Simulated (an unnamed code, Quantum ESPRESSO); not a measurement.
# ZrN (rock salt): bulk modulus from a few volumes

How stiff is rock salt ZrN under hydrostatic load? Each row scales the relaxed cell evenly and relaxes the atoms. The phase is followed to these pressures whether or not it stays the stable one.

Calculated with the unnamed code, PBEsol, PAW files of the set soft_1, cutoff 600 eV, Fermi–Dirac smearing 0.05 eV, k-mesh 16×16×16, no spin polarisation, no spin-orbit coupling.

Reference cell, relaxed at zero pressure with PBEsol (Fm-3m): a = 3.2192 Å, b = 3.2192 Å, c = 3.2192 Å, α = 60.00°, β = 60.00°, γ = 60.00°.

```csv
atom,x,y,z
Zr,0.0000,0.0000,0.0000
N,0.5000,0.5000,0.5000
```

| V (Å³/atom) | V/V0 | P (GPa) | E − E0 (meV/atom) |
| --- | --- | --- | --- |
| 11.0875 | 0.9400 | 18.982 | 39.7 |
| 11.5594 | 0.9800 | 5.667 | 4.1 |
| 12.0312 | 1.0200 | −5.100 | 3.8 |
| 12.2671 | 1.0400 | −9.685 | 14.8 |
| 12.5030 | 1.0600 | −13.807 | 32.1 |

V0 = 11.7953 Å³ an atom, where the residual pressure P0 is −0.002 GPa. **Question.** Fit the Birch–Murnaghan law and give the pressure and the energy at V = 11.3235 Å³ an atom, a row left out above.

With the Eulerian strain f = ½[(V0/V)^(2/3) − 1] and F = (P − P0)/[3f(1 + 2f)^(5/2)], the third-order law is the line F = B0 + (3/2) B0 (B′ − 4) f.

| f | F (GPa) |
| --- | --- |
| 0.02106 | 271.04 |
| 0.00678 | 269.50 |
| −0.00656 | 267.85 |
| −0.01290 | 267.03 |
| −0.01905 | 266.19 |

A straight line through the 5 rows: the means are −0.002134 for f and 268.32 for F, Σ(Δx)² = 0.001039 and ΣΔxΔy = 0.1256, so the slope is 0.1256/0.001039 = 120.88 and the intercept 268.32 − (120.88)(−0.002134) = 268.58.

Hence B0 = 268.6 GPa and B′ = 4 + (120.9)/(1.5 × 268.6) = 4.30. For the withheld volume f = 0.01379, F = 270.25 GPa and P = 11.97 GPa. The run itself gives 11.97 GPa, so the estimate misses by 0.00 GPa, a rounding's worth.

Integrating the same law gives E − E0 = (9/2) B0 V0 f²[1 + (B′ − 4) f] + P0(V0 − V), with 1 GPa Å³ = 6.2415 meV: 17.0 meV an atom. The run itself gives 17.0 meV, so the estimate misses by 0.0 meV, a rounding's worth.

The same fit over all rows at other levels or in other programs gives B0 = 269 GPa with PBEsol (Quantum ESPRESSO, GBRV).

Measured cost of this study's runs, whether or not they are used above (PBEsol, ZrN, 2 atoms, k-mesh 16×16×16), on shared hosts:

| program | run | cutoff | hardware | runs | wall time |
| --- | --- | --- | --- | --- | --- |
| unnamed code | cell relaxation | 600 eV | 4 threads of Arm Neoverse V2 | 1 | 4.1 s |
| unnamed code | relaxation of atoms | 600 eV | 4 threads of Arm Neoverse V2 | 7 | 0.91 to 1.4 s each |

[Logs are printed without paths, hosts, clocks, repeated set-up lines and the standing remarks that a program may print on its own settings, such as how far it seeks lower states.]

[This study's Quantum ESPRESSO runs used version 7.5.]
